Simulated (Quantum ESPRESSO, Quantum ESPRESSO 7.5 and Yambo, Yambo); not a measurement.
# MgSe (honeycomb monolayer): G0W0 with Yambo, start to end

Wanted: ground state, empty states, screening and self-energy for MgSe (honeycomb monolayer).

Calculated with Quantum ESPRESSO 7.5 and Yambo 5.3.0; PBE and many-body steps on it, plane waves.

This is a report of a sequence of runs, with most program output left out.

### 1. Set-up

The cell holds 2 atoms: 1 Mg and 1 Se. Cell: a = 4.314 Å, b = 4.314 Å, c = 14.000 Å, α = 90.0°, β = 90.0°, γ = 120.0°. Vacuum lies along c.

The structure was relaxed with PBE. The runs that relaxed it are not among those shown.

### 2. Ground state

This step: Quantum ESPRESSO 7.5; DFT, PBE, plane waves, norm-conserving pseudopotentials.

The ground-state density comes first.

pw.in

```
&control
  calculation = 'scf'
  prefix = 'x'
  outdir = 'o'
  pseudo_dir = 'pseudo'
/
&system
  ibrav = 0
  nat = 2
  ntyp = 2
  ecutwfc = 78.0
  nbnd = 18
  force_symmorphic = .true.
/
&electrons
  conv_thr = 1e-10
  electron_maxstep = 80
  mixing_beta = 0.5
/
ATOMIC_SPECIES
  Mg 24.305 Mg.upf
  Se 78.971 Se.upf
CELL_PARAMETERS angstrom
  4.3139722619 0.0000000000 0.0000000000
  -2.1569861310 3.7360095700 0.0000000000
  0.0000000000 0.0000000000 14.0000000000
ATOMIC_POSITIONS crystal
  Mg 0.3333333333 0.6666666667 0.5000000000
  Se 0.6666666667 0.3333333333 0.5000000000
K_POINTS automatic
  9 9 1 0 0 0
```

On the command line:

```bash
$ OMP_NUM_THREADS=1 mpirun -n 4 pw.x -nk 4 -in pw.in > pw.out
```

It took 14 s on 4 MPI ranks of Arm Neoverse V2, shared host; peak memory 0.65 GiB; 54 s of CPU time.

This step gave:

| Item | Value |
| --- | --- |
| total energy | -4917.1135 eV |
| gap | 2.695 eV |
| k of the valence top | 0.3333, 0.3333, 0 |
| k of the conduction bottom | 0, 0, 0 |
| least direct gap | 3.212 eV |

The gap is indirect, with the least direct gap 0.52 eV higher.

### 3. Bands along the symmetry lines

The cheap functional maps the bands first; the places of the edges decide which points the dearer methods must see.

pw.in

```
&control
  calculation = 'bands'
  prefix = 'x'
  outdir = 'o'
  pseudo_dir = 'pseudo'
/
&system
  ibrav = 0
  nat = 2
  ntyp = 2
  ecutwfc = 78.0
  nbnd = 19
  force_symmorphic = .true.
/
&electrons
  conv_thr = 1e-9
  electron_maxstep = 80
  diago_full_acc = .true.
  diago_thr_init = 5e-6
/
ATOMIC_SPECIES
  Mg 24.305 Mg.upf
  Se 78.971 Se.upf
CELL_PARAMETERS angstrom
  4.3139722619 0.0000000000 0.0000000000
  -2.1569861310 3.7360095700 0.0000000000
  0.0000000000 0.0000000000 14.0000000000
ATOMIC_POSITIONS crystal
  Mg 0.3333333333 0.6666666667 0.5000000000
  Se 0.6666666667 0.3333333333 0.5000000000
K_POINTS crystal
  25
  0.00000000 0.00000000 0.00000000 1
  0.06250000 0.00000000 0.00000000 1
  0.12500000 0.00000000 0.00000000 1
  0.18750000 0.00000000 0.00000000 1
  0.25000000 0.00000000 0.00000000 1
  0.31250000 0.00000000 0.00000000 1
  0.37500000 0.00000000 0.00000000 1
  0.43750000 0.00000000 0.00000000 1
  0.50000000 0.00000000 0.00000000 1
  0.47916667 0.04166667 0.00000000 1
  0.45833333 0.08333333 0.00000000 1
  0.43750000 0.12500000 0.00000000 1
  0.41666666 0.16666666 0.00000000 1
  0.39583333 0.20833333 0.00000000 1
  0.37500000 0.25000000 0.00000000 1
  0.35416666 0.29166666 0.00000000 1
  0.33333333 0.33333333 0.00000000 1
  0.29166666 0.29166666 0.00000000 1
  0.25000000 0.25000000 0.00000000 1
  0.20833333 0.20833333 0.00000000 1
  0.16666666 0.16666666 0.00000000 1
  0.12500000 0.12500000 0.00000000 1
  0.08333333 0.08333333 0.00000000 1
  0.04166667 0.04166667 0.00000000 1
  0.00000000 0.00000000 0.00000000 1
```

Run time: 11 s. Hardware: 4 MPI ranks; peak memory 0.46 GiB; 44 s of CPU time.

This step gave:

```
gap                        : 2.695 eV
k of the valence top       : 0.3333, 0.3333, 0
k of the conduction bottom : 0, 0, 0
least direct gap           : 3.212 eV
```

The gap is 2.695 eV, as in the run before at this level.

The electronic bands at the labelled points (eV, zero at the top of the highest filled band):

| point | band 10 | band 11 | band 12 | band 13 | band 14 | band 15 | band 16 | band 17 |
| --- | --- | --- | --- | --- | --- | --- | --- | --- |
| Γ | -11.17 | -0.83 | -0.52 | -0.52 | 2.69 | 5.25 | 5.40 | 6.59 |
| halfway | -11.00 | -1.93 | -0.78 | -0.51 | 4.02 | 5.36 | 5.72 | 6.57 |
| M | -10.82 | -2.86 | -1.01 | -0.10 | 4.16 | 4.68 | 7.05 | 7.43 |
| halfway | -10.80 | -2.73 | -1.48 | -0.06 | 4.80 | 5.07 | 7.07 | 7.14 |
| K | -10.77 | -2.53 | -1.97 | 0.00 | 4.96 | 6.30 | 6.48 | 7.09 |
| halfway | -10.96 | -2.09 | -1.02 | -0.42 | 4.51 | 5.30 | 6.00 | 6.33 |
| Γ | -11.17 | -0.83 | -0.52 | -0.52 | 2.69 | 5.25 | 5.40 | 6.59 |

### 4. Empty states on the mesh, 6×6×1 mesh, 65 bands

The sums over transitions need many empty states on a uniform mesh; this step solves for them.

pw.in

```
&control
  calculation = 'nscf'
  prefix = 'x'
  outdir = 'o'
  pseudo_dir = 'pseudo'
/
&system
  ibrav = 0
  nat = 2
  ntyp = 2
  ecutwfc = 78.0
  nbnd = 65
  force_symmorphic = .true.
/
&electrons
  conv_thr = 1e-9
  electron_maxstep = 80
  diago_full_acc = .true.
  diago_thr_init = 5e-6
/
ATOMIC_SPECIES
  Mg 24.305 Mg.upf
  Se 78.971 Se.upf
CELL_PARAMETERS angstrom
  4.3139722619 0.0000000000 0.0000000000
  -2.1569861310 3.7360095700 0.0000000000
  0.0000000000 0.0000000000 14.0000000000
ATOMIC_POSITIONS crystal
  Mg 0.3333333333 0.6666666667 0.5000000000
  Se 0.6666666667 0.3333333333 0.5000000000
K_POINTS automatic
  6 6 1 0 0 0
```

Wall time 16 s (4 MPI ranks); peak memory 0.74 GiB; 62 s of CPU time.

Numbers from this step:

```yaml
gap: 2.695 eV
k_of_the_valence_top: 0.3333, 0.3333, 0
k_of_the_conduction_bottom: 0, 0, 0
least_direct_gap: 3.212 eV
k_points_computed: 7
lowest_point_of_the_top_converged_band_above_the_valence_top: 23.56 eV
```

On this mesh the gap is 2.695 eV.

### 5. Conversion and set-up

This step: Yambo 5.3.0; conversion and set-up on PBE, plane waves, norm-conserving pseudopotentials.

The states are converted to the many-body program's format and the q mesh is built.

On the command line:

```bash
$ (cd o/x.save; p2y > p2y.log; mv SAVE ../..); yambo > setup.log
```

### 6. Screening and self-energy, 6×6×1 mesh, 65 bands, screening to 74.8 eV

G0W0 replaces the xc potential by the self-energy, built once from these orbitals. Only a window of levels is corrected, while the sums run over the empty bands that the input names.

This step: G0W0 on PBE, plane waves, norm-conserving pseudopotentials.

gw1.in

```
HF_and_locXC
gw0
dyson
ppa
em1d
rim_cut
rim_w
RandQpts= 3000000
RandGvec= 100 RL
CUTGeo= "slab z"
RandGvecW= 9 RL
EXXRLvcs= 78 Ry
VXCRLvcs= 312 Ry
Chimod= "HARTREE"
% BndsRnXp
 1 | 65 |
%
NGsBlkXp= 5.5 Ry
% LongDrXp
 1 | 1 | 0 |
%
% GbndRnge
 1 | 65 |
%
DysSolver= "n"
ExtendOut
PPAPntXp= 27.21138 eV
% QPkrange
 7 | 7 | 12 | 15 |
 1 | 1 | 12 | 15 |
%
```

On the command line:

```bash
$ OMP_NUM_THREADS=1 mpirun -n 4 yambo -F gw1.in -J gw1 -C gw1 > gw1.log
```

Numbers from this step:

```
G0W0 gap on the points computed              : 5.741 eV
starting gap on the mesh                     : 2.695 eV
k of the valence top                         : 0.3333, 0.3333, 0
k of the conduction bottom                   : 0, 0, 0
least direct G0W0 gap on the computed points : 6.070 eV
Z at the valence top                         : 0.8055
Z at the conduction bottom                   : 0.8497
```

The gap on the mesh goes from 2.69 eV to 5.74 eV, a correction of +3.05 eV.

Limits: finite bands, cutoff and mesh; exchange with frozen shells missing; no spin-orbit coupling. v1 is the top filled band, c1 the lowest empty one. The levels before and after the correction (eV, zero at the valence-band top of each column):

|  | conduction bottom | valence top |
| --- | --- | --- |
| Kohn-Sham | 2.69 | 0.00 |
| G0W0 | 5.74 | 0.00 |

|  | level | energy (eV) |
| --- | --- | --- |
| Kohn-Sham | Γ v2-v1 | -0.517 |
| Kohn-Sham | Γ c1 | 2.695 |
| Kohn-Sham | Γ c2 | 5.246 |
| Kohn-Sham | (0.333 0.333 0) v2 | -1.970 |
| Kohn-Sham | (0.333 0.333 0) v1 | 0.000 |
| Kohn-Sham | (0.333 0.333 0) c1 | 4.956 |
| Kohn-Sham | (0.333 0.333 0) c2 | 6.302 |
| G0W0 | Γ v2-v1 | -0.329 |
| G0W0 | Γ c1 | 5.741 |
| G0W0 | Γ c2 | 7.727 |
| G0W0 | (0.333 0.333 0) v2 | -1.919 |
| G0W0 | (0.333 0.333 0) v1 | 0.000 |
| G0W0 | (0.333 0.333 0) c1 | 8.129 |
| G0W0 | (0.333 0.333 0) c2 | 9.502 |

### 7. Where the time went

Times are wall times on the hardware named with each run, good to a factor of about two.

| step | time | memory (GiB) |
| --- | --- | --- |
| ground state | 14 s | 0.65 |
| bands along the symmetry lines | 11 s | 0.46 |
| empty states on the mesh | 16 s | 0.74 |

### 8. Summary of results

- PBE gap: 2.69 eV, indirect
- G0W0 gap on the mesh: 5.74 eV
- GW settings: 6×6×1 mesh, 65 bands, screening to 74.8 eV, Godby-Needs plasmon pole
- known limits: not at the basis limit; exchange with frozen shells missing; no spin-orbit coupling

**Reading.** G0W0 moves the gap on the mesh from 2.69 eV to 5.74 eV (+3.05 eV), with Z of 0.81 and 0.85 at the edges. Only 2 of the mesh's irreducible points were corrected, so a valley elsewhere could overtake. The dearest step here is «screening and self-energy». Bands and cutoff are finite, so the gap is not at the basis limit. The miss can reach some tenths of an eV and take either sign; the mesh is an error of its own. In the G0W0 run levels were corrected at 2 k points alone, so a gap called «on the mesh» is the least over those, and an edge elsewhere would be missed. The norm-conserving file of at least one element keeps a d shell over frozen s and p shells of the same row. Exchange with those shells is missing from the self-energy, an error of 0.3 to 0.9 eV in cases checked, whose sign depends on which edge lies on those atoms. The many-body steps are scalar-relativistic: spin-orbit coupling is not in them.

[Paths, hosts, dates, memory and timing lines, banners, echoed tables and standing remarks are left out of the program output.]

[Logs are printed without paths, hosts, clocks, repeated set-up lines and the standing remarks that a program may print on its own settings, such as how far it seeks lower states.]

[Runs of the session that timed out or met a known fault of the program may be left out.]

[Hosts, paths, dates, database ids (printed as entryN), source tags and the programs' standing remarks are cut or masked in the printed files.]
